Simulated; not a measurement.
## linear Ni chain: one chain at several levels of theory

How many channels does the linear Ni chain carry, and how sure is the answer?

Program: an electronic-structure code. Level of theory: DFT PBE, plane waves, PAW; relaxation of a chain's period, in the first sound run; inputs show where later runs differ. Results are calculated unless marked as measured.

Most raw output is cut from this account.

## 1. Starting point

The cell holds 1 atom: 1 Ni. Its edges and angles: a = 7.500 Å, b = 7.500 Å, c = 2.306 Å, α = 90.0°, β = 90.0°, γ = 90.0°. Vacuum lies along a and b. The structure's axis is c.

## 2. The relaxed wire, level PBE, cutoff 420 eV

Band widths follow the bond lengths, so the chain is relaxed first. The atoms and the third cell vector are free; the box across stays fixed as vacuum. Moments are seeded so that a magnetic state can form if it lies lower. A Fermi-Dirac smearing is set since the result may be a metal. The pressure printed is a third of the stress's trace over the whole box, vacuum included; only the stress along the axis is relaxed.

input.yaml reads:

```yaml
crystal:
  lattice:
    - [7.5, 0.0, 0.0]
    - [0.0, 7.5, 0.0]
    - [0.0, 0.0, 2.3064]
  atoms:
    - { symbol: Ni, position: [0.5, 0.5, 0.0], spin: 1.0 }
magnetization:
  spin_polarized: true
kpoints:
  mp_grid: { grid: [1, 1, 35] }
scf:
  occupations: { method: fermi_dirac, width: 0.05 }
hamiltonian:
  xc: pbe
relax:
  cell: { fix: [a, b, alpha, beta, gamma] }
  max_steps: 60
```

On the command line:

```
$ dft run input.yaml --threads 4 --pin off --max-ram 8192MiB --backend cpu --events-out ev --progress --plain --runs-dir out
```

Run time: 6.5 s. Hardware: 4 threads of Arm Neoverse V2, shared host; peak memory 0.4 GiB; 23 s of CPU time.

Step by step:

| step | energy less that of the first step (eV) | largest force component (eV/Å) | pressure (GPa) | volume (Å³) |
| --- | --- | --- | --- | --- |
| 1 | 0.0000 | 0.0000 | -0.78 | 129.73 |
| 2 | -0.0271 | 0.0000 | -0.60 | 127.39 |
| 3 | -0.0480 | 0.0000 | 0.16 | 120.98 |
| 4 | -0.0516 | 0.0000 | -0.07 | 122.62 |
| 5* | -0.0510 | 0.0000 | -0.07 | 122.62 |

Relaxation steps marked * repeat the geometry before them on a plane-wave basis chosen anew for their cell, so energy and pressure can jump there.

| cell as run | before | after | change |
| --- | --- | --- | --- |
| c (Å) | 2.306 | 2.180 | -5.5 % |

The relaxed structure:

```xyz
1
Lattice="7.5000 0.0000 0.0000 0.0000 7.5000 0.0000 0.0000 0.0000 2.1798" Properties=species:S:1:pos:R:3
Ni    3.7500    3.7500    0.0000
```

This step gave:

* energy at zero smearing: -5836.9478 eV
* total moment: 1.157 μB
* absolute moment: 1.194 μB
* cell length along the wire: 2.180 Å

Site moment by atom:

| atom | site moment (μB) |
| --- | --- |
| Ni1 | 1.11 |

The cell's length comes to 2.180 Å with an absolute moment of 1.19 μB a cell.

## 3. The wire at its relaxed period, level PBE, cutoff 420 eV

This step: DFT PBE, plane waves, PAW; channels and complex bands of a perfect chain.

At the relaxed period the Bloch states of the perfect chain are found at each energy: those that move forward count the open channels, and those that decay describe how a disturbance dies away inside the wire itself. An energy step of 0.035 eV is under the 0.039 eV that the program asks for its thermal average at 300 K.

input.yaml reads:

```yaml
crystal:
  lattice:
    - [7.5, 0.0, 0.0]
    - [0.0, 7.5, 0.0]
    - [0.0, 0.0, 2.1798291865]
  atoms:
    - { symbol: Ni, position: [0.5, 0.5, 0.0], spin: 1.11 }
magnetization:
  spin_polarized: true
kpoints:
  mp_grid: { grid: [1, 1, 37] }
  band_path: { path: ["Γ", Z], npoints: 60 }
scf:
  occupations: { method: fermi_dirac, width: 0.05 }
hamiltonian:
  xc: pbe
output:
  transmission:
    e_range: [-2, 2]
    de: 0.035
    kmesh: [1, 1]
    reduced_basis: true
    leads: [[0, 0]]
  dos: { projected: true, e_range: [-6, 4] }
  write_potential: true
  write_density: true
  volumetric_format: npy
  elf: true
```

Wall time 26 s (4 threads); peak memory 0.47 GiB; 89 s of CPU time.

This step gave:

```
energy at zero smearing                                   : -5836.9489 eV
total moment                                              : 1.139 μB
absolute moment                                           : 1.182 μB
channels at the energy nearest the Fermi level, spin up   : 1
channels at the energy nearest the Fermi level, spin down : 5
conductance of the lead as this run defines it            : 3.000 G₀
band gap                                                  : 0 eV
```

The open channels of the lead by energy, zero at the Fermi level:

| energy (eV) | spin up | spin down |
| --- | --- | --- |
| -2.000 | 3 | 1 |
| -1.895 | 3 | 1 |
| -1.790 | 4 | 3 |
| -1.685 | 5 | 3 |
| -1.615 | 5 | 3 |
| -1.510 | 5 | 3 |
| -1.405 | 6 | 3 |
| -1.300 | 6 | 3 |
| -1.195 | 5 | 4 |
| -1.090 | 5 | 4 |
| -0.985 | 5 | 4 |
| -0.915 | 5 | 4 |
| -0.810 | 4 | 4 |
| -0.705 | 3 | 5 |
| -0.600 | 1 | 5 |
| -0.495 | 1 | 5 |
| -0.390 | 1 | 6 |
| -0.285 | 1 | 6 |
| -0.215 | 1 | 6 |
| -0.110 | 1 | 5 |
| -0.005 | 1 | 5 |
| 0.100 | 1 | 5 |
| 0.205 | 1 | 4 |
| 0.310 | 1 | 4 |
| 0.415 | 1 | 4 |
| 0.485 | 1 | 3 |
| 0.590 | 1 | 3 |
| 0.695 | 1 | 1 |
| 0.800 | 1 | 1 |
| 0.905 | 1 | 1 |
| 1.010 | 1 | 1 |
| 1.115 | 1 | 1 |
| 1.185 | 1 | 1 |
| 1.290 | 1 | 1 |
| 1.395 | 1 | 1 |
| 1.500 | 1 | 1 |
| 1.605 | 1 | 1 |
| 1.710 | 1 | 1 |
| 1.815 | 1 | 1 |
| 1.885 | 1 | 1 |

Spin up; the slowest values at each energy, most degenerate partners merged, listed up to 1.5 1/Å. Table of Im kz of the slowest decaying states by energy, zero at the Fermi level:

| energy (eV) | decay 1 (Å⁻¹) | decay 2 (Å⁻¹) | decay 3 (Å⁻¹) | decay 4 (Å⁻¹) |
| --- | --- | --- | --- | --- |
| -2.000 | 0.255 | 0.561 | 0.822 | 1.32 |
| -1.790 | 0.138 | 0.682 | 1.30 | 1.31 |
| -1.615 | 0.514 | 1.29 | 1.29 | 1.45 |
| -1.405 | 1.27 | 1.27 | 1.43 | - |
| -1.195 | 0.291 | 1.25 | 1.25 | 1.40 |
| -0.985 | 0.604 | 1.22 | 1.23 | 1.38 |
| -0.810 | 0.287 | 0.749 | 1.20 | 1.22 |
| -0.600 | 0.135 | 0.241 | 0.593 | 0.876 |
| -0.390 | 0.240 | 0.361 | 0.759 | 0.974 |
| -0.215 | 0.292 | 0.434 | 0.861 | 1.04 |
| -0.005 | 0.334 | 0.507 | 0.958 | 1.11 |
| 0.205 | 0.363 | 0.567 | 1.04 | 1.08 |
| 0.415 | 0.381 | 0.619 | 1.05 | 1.10 |
| 0.590 | 0.390 | 0.658 | 1.03 | 1.11 |
| 0.800 | 0.394 | 0.700 | 1.00 | 1.10 |
| 1.010 | 0.391 | 0.737 | 0.971 | 1.09 |
| 1.185 | 0.384 | 0.766 | 0.946 | 1.08 |
| 1.395 | 0.368 | 0.798 | 0.914 | 1.06 |
| 1.605 | 0.346 | 0.827 | 0.882 | 1.05 |
| 1.815 | 0.315 | 0.848 | 0.854 | 1.04 |

Spin down; the slowest values at each energy, most degenerate partners merged, listed up to 1.5 1/Å. Im kz of the slowest decaying states against energy, zero at the Fermi level:

| energy (eV) | decay 1 (Å⁻¹) | decay 2 (Å⁻¹) | decay 3 (Å⁻¹) | decay 4 (Å⁻¹) |
| --- | --- | --- | --- | --- |
| -2.000 | 0.233 | 0.579 | 1.05 | 1.13 |
| -1.790 | 0.497 | 0.981 | 1.08 | 1.28 |
| -1.615 | 0.415 | 0.914 | 1.02 | 1.27 |
| -1.405 | 0.280 | 0.817 | 0.949 | 1.25 |
| -1.195 | 0.690 | 0.860 | 1.23 | 1.25 |
| -0.985 | 0.507 | 0.750 | 1.21 | 1.23 |
| -0.810 | 0.205 | 0.629 | 1.19 | 1.21 |
| -0.600 | 0.408 | 1.17 | 1.19 | 1.35 |
| -0.390 | 1.15 | 1.16 | 1.32 | - |
| -0.215 | 1.13 | 1.14 | 1.30 | 1.49 |
| -0.005 | 0.461 | 1.11 | 1.12 | 1.28 |
| 0.205 | 0.249 | 0.664 | 1.09 | 1.10 |
| 0.415 | 0.554 | 0.798 | 1.06 | 1.08 |
| 0.590 | 0.226 | 0.694 | 0.885 | 1.04 |
| 0.800 | 0.162 | 0.347 | 0.817 | 0.971 |
| 1.010 | 0.221 | 0.433 | 0.913 | 0.979 |
| 1.185 | 0.249 | 0.490 | 0.953 | 0.979 |
| 1.395 | 0.267 | 0.548 | 0.922 | 1.00 |
| 1.605 | 0.271 | 0.598 | 0.890 | 0.989 |
| 1.815 | 0.264 | 0.642 | 0.856 | 0.977 |

The electronic bands at the labelled points (eV, zero at the Fermi level):

| point | up 7 | up 8 | up 9 | up 10 | down 7 | down 8 | down 9 | down 10 |
| --- | --- | --- | --- | --- | --- | --- | --- | --- |
| Γ | -1.78 | -1.42 | -0.69 | -0.69 | -0.78 | -0.47 | 0.61 | 0.61 |
| halfway | -2.03 | -1.51 | -1.14 | -0.55 | -0.92 | -0.47 | -0.16 | -0.16 |
| Z | -1.25 | -0.87 | -0.77 | 4.23 | -0.17 | 0.16 | 0.44 | 4.29 |

Spin density in the ca plane at fractional y = 0.500, with atoms of Ni within 0.2 Å of it.

Values in e/Å³, 24 rows by 11 columns, each cell a mean:
```
0.0 0.0 0.0 0.0 0.0 0.0 0.0 0.0 0.0 0.0 0.0
0.0 0.0 0.0 0.0 0.0 0.0 0.0 0.0 0.0 0.0 0.0
0.0 0.0 0.0 0.0 0.0 0.0 0.0 0.0 0.0 0.0 0.0
0.0 0.0 0.0 0.0 0.0 0.0 0.0 0.0 0.0 0.0 0.0
0.0 0.0 0.0 0.0 0.0 0.0 0.0 0.0 0.0 0.0 0.0
0.0 0.0 0.0 0.0 0.0 0.0 0.0 0.0 0.0 0.0 0.0
0.0 0.0 0.0 0.0 0.0 0.0 0.0 0.0 0.0 0.0 0.0
0.0 0.0 0.0 0.0 0.0 0.0 0.0 0.0 0.0 0.0 0.0
0.0 0.0 0.0 0.0 0.0 0.0 0.0 0.0 0.0 0.0 0.0
0.1 0.1 0.1 0.0 0.0 0.0 0.0 0.0 0.0 0.1 0.1
1.2 1.0 0.5 0.1 0.0 0.0 0.0 0.0 0.1 0.5 1.0
3.9 2.9 1.2 0.3 0.0 0.0 0.0 0.0 0.3 1.2 2.9
2.0 1.6 0.7 0.2 0.0 0.0 0.0 0.0 0.2 0.7 1.6
0.2 0.2 0.2 0.1 0.0 0.0 0.0 0.0 0.1 0.2 0.2
0.0 0.0 0.0 0.0 0.0 0.0 0.0 0.0 0.0 0.0 0.0
0.0 0.0 0.0 0.0 0.0 0.0 0.0 0.0 0.0 0.0 0.0
0.0 0.0 0.0 0.0 0.0 0.0 0.0 0.0 0.0 0.0 0.0
0.0 0.0 0.0 0.0 0.0 0.0 0.0 0.0 0.0 0.0 0.0
0.0 0.0 0.0 0.0 0.0 0.0 0.0 0.0 0.0 0.0 0.0
0.0 0.0 0.0 0.0 0.0 0.0 0.0 0.0 0.0 0.0 0.0
0.0 0.0 0.0 0.0 0.0 0.0 0.0 0.0 0.0 0.0 0.0
0.0 0.0 0.0 0.0 0.0 0.0 0.0 0.0 0.0 0.0 0.0
0.0 0.0 0.0 0.0 0.0 0.0 0.0 0.0 0.0 0.0 0.0
0.0 0.0 0.0 0.0 0.0 0.0 0.0 0.0 0.0 0.0 0.0
```
Columns run along c (2.2 Å), rows up along a (7.5 Å). Atoms in or near the plane, at fractional coordinates: Ni at (0.00, 0.50).

Electrostatic potential energy in the ca plane at fractional y = 0.500, with atoms of Ni within 0.2 Å of it. With pseudopotentials it is smooth inside the atoms' cores, unlike the true potential.

Ten even steps from '_' (-64 eV) to '@' (2 eV), each cell a mean:
```
@@@@@@@@@@@@@@@@@@@@@@
@@@@@@@@@@@@@@@@@@@@@@
@@@@@@@@@@@@@@@@@@@@@@
@@@@@@@@@@@@@@@@@@@@@@
@@@@@@@@@@@@@@@@@@@@@@
@@@@@@@@@@@@@@@@@@@@@@
@@@@@@@@@@@@@@@@@@@@@@
@@@@@@@@@@@@@@@@@@@@@@
%%%%%%@@@@@@@@@@@@%%%%
====**##%%@@@@%%##**==
____..==##%%%%##==..__
______::**%%%%**::____
______--**%%%%**--____
::::==**%%%%%%%%**==::
####%%%%@@@@@@@@%%%%##
@@@@@@@@@@@@@@@@@@@@@@
@@@@@@@@@@@@@@@@@@@@@@
@@@@@@@@@@@@@@@@@@@@@@
@@@@@@@@@@@@@@@@@@@@@@
@@@@@@@@@@@@@@@@@@@@@@
@@@@@@@@@@@@@@@@@@@@@@
@@@@@@@@@@@@@@@@@@@@@@
@@@@@@@@@@@@@@@@@@@@@@
@@@@@@@@@@@@@@@@@@@@@@
```
Columns run along c (2.2 Å; values clipped at the 3rd and 97th percentile), rows up along a (7.5 Å). Atoms in or near the plane, at fractional coordinates: Ni at (0.00, 0.50).

ELF in the ca plane at fractional y = 0.500, with atoms of Ni within 0.2 Å of it. It is the smooth field of the valence electrons, not physical close to the nuclei.

Values, 24 rows by 11 columns, each cell a mean:
```
0.01 0.01 0.01 0.01 0.01 0.01 0.01 0.01 0.01 0.01 0.01
0.02 0.02 0.02 0.01 0.01 0.01 0.01 0.01 0.01 0.02 0.02
0.04 0.04 0.03 0.03 0.03 0.03 0.03 0.03 0.03 0.03 0.04
0.07 0.07 0.07 0.06 0.06 0.06 0.06 0.06 0.06 0.07 0.07
0.12 0.12 0.11 0.11 0.11 0.10 0.10 0.11 0.11 0.11 0.12
0.18 0.18 0.18 0.18 0.18 0.17 0.17 0.18 0.18 0.18 0.18
0.21 0.21 0.22 0.22 0.23 0.25 0.25 0.23 0.22 0.22 0.21
0.21 0.21 0.22 0.24 0.27 0.29 0.29 0.27 0.24 0.22 0.21
0.21 0.21 0.19 0.20 0.24 0.30 0.30 0.24 0.20 0.19 0.21
0.31 0.29 0.24 0.20 0.20 0.27 0.27 0.20 0.20 0.24 0.29
0.50 0.45 0.34 0.26 0.20 0.22 0.22 0.20 0.26 0.34 0.45
0.70 0.61 0.43 0.30 0.22 0.21 0.21 0.22 0.30 0.43 0.61
0.57 0.51 0.38 0.27 0.21 0.21 0.21 0.21 0.27 0.38 0.51
0.37 0.34 0.28 0.22 0.20 0.25 0.25 0.20 0.22 0.28 0.34
0.24 0.23 0.20 0.19 0.22 0.29 0.29 0.22 0.19 0.20 0.23
0.20 0.20 0.21 0.23 0.27 0.30 0.30 0.27 0.23 0.21 0.20
0.21 0.22 0.22 0.23 0.25 0.27 0.27 0.25 0.23 0.22 0.22
0.19 0.19 0.19 0.20 0.20 0.20 0.20 0.20 0.20 0.19 0.19
0.14 0.14 0.14 0.13 0.13 0.13 0.13 0.13 0.13 0.14 0.14
0.09 0.08 0.08 0.08 0.07 0.07 0.07 0.07 0.08 0.08 0.08
0.05 0.05 0.04 0.04 0.04 0.04 0.04 0.04 0.04 0.04 0.05
0.02 0.02 0.02 0.02 0.02 0.02 0.02 0.02 0.02 0.02 0.02
0.01 0.01 0.01 0.01 0.01 0.01 0.01 0.01 0.01 0.01 0.01
0.01 0.01 0.01 0.00 0.00 0.00 0.00 0.00 0.00 0.01 0.01
```
Columns run along c (2.2 Å), rows up along a (7.5 Å). Atoms in or near the plane, at fractional coordinates: Ni at (0.00, 0.50).

By hand: the program gives 4.1317 × 10^14 S/m² over the cell's cross-section of 56.25 Å² = 5.625 × 10^-19 m², so one cell conducts 2.324 × 10^-4 S. Divided by G0 = 2e²/h = 7.748 × 10^-5 S this is 3.00 G0, a resistance of 4.30 kΩ.

At the computed energy nearest the Fermi level there are 1 spin-up and 5 spin-down channels, and the thermal average gives 3.00 G₀.

## 4. Relaxation of atoms and period

This step: DFT LDA, plane waves, PAW; relaxation of a chain's period.

The relaxation is repeated under another functional. LDA has no gradient terms and tends to overbind, so it marks the short end of the likely bond lengths.

input.yaml, the sections that differ from step 3:

```yaml
crystal:
  lattice:
    - [7.5, 0.0, 0.0]
    - [0.0, 7.5, 0.0]
    - [0.0, 0.0, 2.3064]
  atoms:
    - { symbol: Ni, position: [0.5, 0.5, 0.0], spin: 1.0 }
kpoints:
  mp_grid: { grid: [1, 1, 35] }
hamiltonian:
  xc: lda
relax:
  cell: { fix: [a, b, alpha, beta, gamma] }
  max_steps: 60
# magnetization, scf: as in step 3
# output: removed
```

Elapsed: 6.6 s, on 4 threads; peak memory 0.37 GiB.

The steps of the relaxation:

| step | energy less that of the first step (eV) | largest force component (eV/Å) | pressure (GPa) | volume (Å³) |
| --- | --- | --- | --- | --- |
| 1 | 0.0000 | 0.0000 | -1.32 | 129.73 |
| 2 | -0.0858 | 0.0000 | -1.02 | 125.59 |
| 3 | -0.1578 | 0.0000 | -0.27 | 119.27 |
| 4 | -0.1601 | 0.0000 | -0.06 | 117.97 |
| 5* | -0.1595 | 0.0000 | -0.05 | 117.97 |
| 6 | -0.1595 | 0.0000 | -0.07 | 118.06 |
| 7* | -0.1595 | 0.0000 | -0.07 | 118.06 |

Relaxation steps marked * repeat the geometry before them on a plane-wave basis chosen anew for their cell, so energy and pressure can jump there.

| cell as run | before | after | change |
| --- | --- | --- | --- |
| c (Å) | 2.306 | 2.099 | -9.0 % |

Final coordinates:

```
Ni
1.0
     7.50000    0.00000    0.00000
     0.00000    7.50000    0.00000
     0.00000    0.00000    2.09887
Ni
1
Cartesian
  3.7500 3.7500 0.0000
```

The cell's length comes to 2.099 Å, -3.7 % against the first run, with an absolute moment of 1.14 μB a cell.

## 5. The perfect wire, level LDA, cutoff 420 eV

This step: DFT LDA, plane waves, PAW; channels and complex bands of a perfect chain.

The channels are counted again under LDA, at the period that it gave.

input.yaml, the sections that differ from step 4:

```yaml
crystal:
  lattice:
    - [7.5, 0.0, 0.0]
    - [0.0, 7.5, 0.0]
    - [0.0, 0.0, 2.0988721384]
  atoms:
    - { symbol: Ni, position: [0.5, 0.5, 0.0], spin: 1.06 }
kpoints:
  mp_grid: { grid: [1, 1, 39] }
  band_path: { path: ["Γ", Z], npoints: 60 }
output:
  transmission:
    e_range: [-2, 2]
    de: 0.035
    kmesh: [1, 1]
    reduced_basis: true
    leads: [[0, 0]]
  dos: { projected: true, e_range: [-6, 4] }
# magnetization, scf, hamiltonian: as in step 4
# relax: removed
```

Run time: 15 s. Hardware: 4 threads; peak memory 0.44 GiB; 49 s of CPU time.

At the computed energy nearest the Fermi level there are 1 spin-up and 6 spin-down channels, and the thermal average gives 3.36 G₀.

## 6. Relaxation of atoms and period

This step: DFT PBEsol, plane waves, PAW; relaxation of a chain's period.

The relaxation is repeated under another functional. PBEsol weakens PBE's gradient terms and usually lands between LDA and PBE.

input.yaml, the sections that differ from step 5:

```yaml
crystal:
  lattice:
    - [7.5, 0.0, 0.0]
    - [0.0, 7.5, 0.0]
    - [0.0, 0.0, 2.3064]
  atoms:
    - { symbol: Ni, position: [0.5, 0.5, 0.0], spin: 1.0 }
kpoints:
  mp_grid: { grid: [1, 1, 35] }
hamiltonian:
  xc: pbesol
relax:
  cell: { fix: [a, b, alpha, beta, gamma] }
  max_steps: 60
# magnetization, scf: as in step 5
# output: removed
```

Wall time 6.3 s (4 threads); peak memory 0.41 GiB; 22 s of CPU time.

Relaxation path:

| step | energy less that of the first step (eV) | largest force component (eV/Å) | pressure (GPa) | volume (Å³) |
| --- | --- | --- | --- | --- |
| 1 | 0.0000 | 0.0000 | -1.05 | 129.73 |
| 2 | -0.0523 | 0.0000 | -0.80 | 126.48 |
| 3 | -0.0988 | 0.0000 | -0.08 | 120.27 |
| 4* | -0.0982 | 0.0000 | -0.08 | 120.27 |

Relaxation steps marked * repeat the geometry before them on a plane-wave basis chosen anew for their cell, so energy and pressure can jump there.

| cell as run | before | after | change |
| --- | --- | --- | --- |
| c (Å) | 2.306 | 2.138 | -7.3 % |

The relaxed structure:

```xyz
1
Lattice="7.5000 0.0000 0.0000 0.0000 7.5000 0.0000 0.0000 0.0000 2.1381" Properties=species:S:1:pos:R:3
Ni    3.7500    3.7500    0.0000
```

The cell's length comes to 2.138 Å, -1.9 % against the first run, with an absolute moment of 1.17 μB a cell.

## 7. The wire at its relaxed period, level PBEsol, cutoff 420 eV

This step: DFT PBEsol, plane waves, PAW; channels and complex bands of a perfect chain.

The channels are counted again under PBEsol, at the period that it gave.

input.yaml, the sections that differ from step 6:

```yaml
crystal:
  lattice:
    - [7.5, 0.0, 0.0]
    - [0.0, 7.5, 0.0]
    - [0.0, 0.0, 2.138138647]
  atoms:
    - { symbol: Ni, position: [0.5, 0.5, 0.0], spin: 1.09 }
kpoints:
  mp_grid: { grid: [1, 1, 38] }
  band_path: { path: ["Γ", Z], npoints: 60 }
output:
  transmission:
    e_range: [-2, 2]
    de: 0.035
    kmesh: [1, 1]
    reduced_basis: true
    leads: [[0, 0]]
  dos: { projected: true, e_range: [-6, 4] }
# magnetization, scf, hamiltonian: as in step 6
# relax: removed
```

It took 19 s on 4 threads; peak memory 0.46 GiB; 65 s of CPU time.

Open channels of the lead against energy, zero at the Fermi level:

| energy (eV) | spin up | spin down |
| --- | --- | --- |
| -2.000 | 3 | 3 |
| -1.895 | 3 | 3 |
| -1.790 | 4 | 3 |
| -1.685 | 4 | 3 |
| -1.615 | 5 | 3 |
| -1.510 | 6 | 3 |
| -1.405 | 6 | 3 |
| -1.300 | 6 | 4 |
| -1.195 | 6 | 4 |
| -1.090 | 6 | 4 |
| -0.985 | 5 | 4 |
| -0.915 | 5 | 4 |
| -0.810 | 4 | 4 |
| -0.705 | 4 | 4 |
| -0.600 | 3 | 5 |
| -0.495 | 1 | 6 |
| -0.390 | 1 | 6 |
| -0.285 | 1 | 6 |
| -0.215 | 1 | 6 |
| -0.110 | 1 | 6 |
| -0.005 | 1 | 5 |
| 0.100 | 1 | 4 |
| 0.205 | 1 | 4 |
| 0.310 | 1 | 4 |
| 0.415 | 1 | 4 |
| 0.485 | 1 | 4 |
| 0.590 | 1 | 3 |
| 0.695 | 1 | 1 |
| 0.800 | 1 | 1 |
| 0.905 | 1 | 1 |
| 1.010 | 1 | 1 |
| 1.115 | 1 | 1 |
| 1.185 | 1 | 1 |
| 1.290 | 1 | 1 |
| 1.395 | 1 | 1 |
| 1.500 | 1 | 1 |
| 1.605 | 1 | 1 |
| 1.710 | 1 | 1 |
| 1.815 | 1 | 1 |
| 1.885 | 1 | 1 |

At the computed energy nearest the Fermi level there are 1 spin-up and 5 spin-down channels, and the thermal average gives 3.19 G₀.

## 8. The relaxed wire, cutoff 500 eV

This step: DFT r2SCAN, plane waves, PAW; relaxation of a chain's period.

The relaxation is repeated under another functional. r2SCAN also reads the kinetic-energy density; it often gives larger moments and wider gaps than PBE, at a higher cost. Against the first PBE run of this kind, the cutoff is 500 eV against 420.

input.yaml, the sections that differ from step 7:

```yaml
crystal:
  lattice:
    - [7.5, 0.0, 0.0]
    - [0.0, 7.5, 0.0]
    - [0.0, 0.0, 2.3064]
  atoms:
    - { symbol: Ni, position: [0.5, 0.5, 0.0], spin: 1.0 }
kpoints:
  mp_grid: { grid: [1, 1, 35] }
hamiltonian:
  xc: r2scan
relax:
  cell: { fix: [a, b, alpha, beta, gamma] }
  max_steps: 60
# magnetization, scf: as in step 7
# output: removed
```

The job ended after 17 s (4 threads; peak memory 0.7 GiB; 62 s of CPU time).

Step by step:

| step | energy less that of the first step (eV) | largest force component (eV/Å) | pressure (GPa) | volume (Å³) |
| --- | --- | --- | --- | --- |
| 1 | 0.0000 | 0.0000 | -0.20 | 129.73 |
| 2 | -0.0006 | 0.0000 | -0.16 | 129.38 |
| 3 | -0.0012 | 0.0000 | -0.09 | 128.65 |
| 4* | -0.0011 | 0.0000 | -0.09 | 128.65 |

Relaxation steps marked * repeat the geometry before them on a plane-wave basis chosen anew for their cell, so energy and pressure can jump there.

| cell as run | before | after | change |
| --- | --- | --- | --- |
| c (Å) | 2.306 | 2.287 | -0.8 % |

Final coordinates:

```xyz
1
Lattice="7.5000 0.0000 0.0000 0.0000 7.5000 0.0000 0.0000 0.0000 2.2871" Properties=species:S:1:pos:R:3
Ni    3.7500    3.7500    0.0000
```

The cell's length comes to 2.287 Å, +4.9 % against the first run, with an absolute moment of 1.39 μB a cell.

(Continued in part 2 of 2.)

[Logs are printed without paths, hosts, clocks, repeated set-up lines and the standing remarks that a program may print on its own settings, such as how far it seeks lower states.]

[Hosts, paths, dates, database ids (printed as entryN), source tags and the programs' standing remarks are cut or masked in the printed files.]
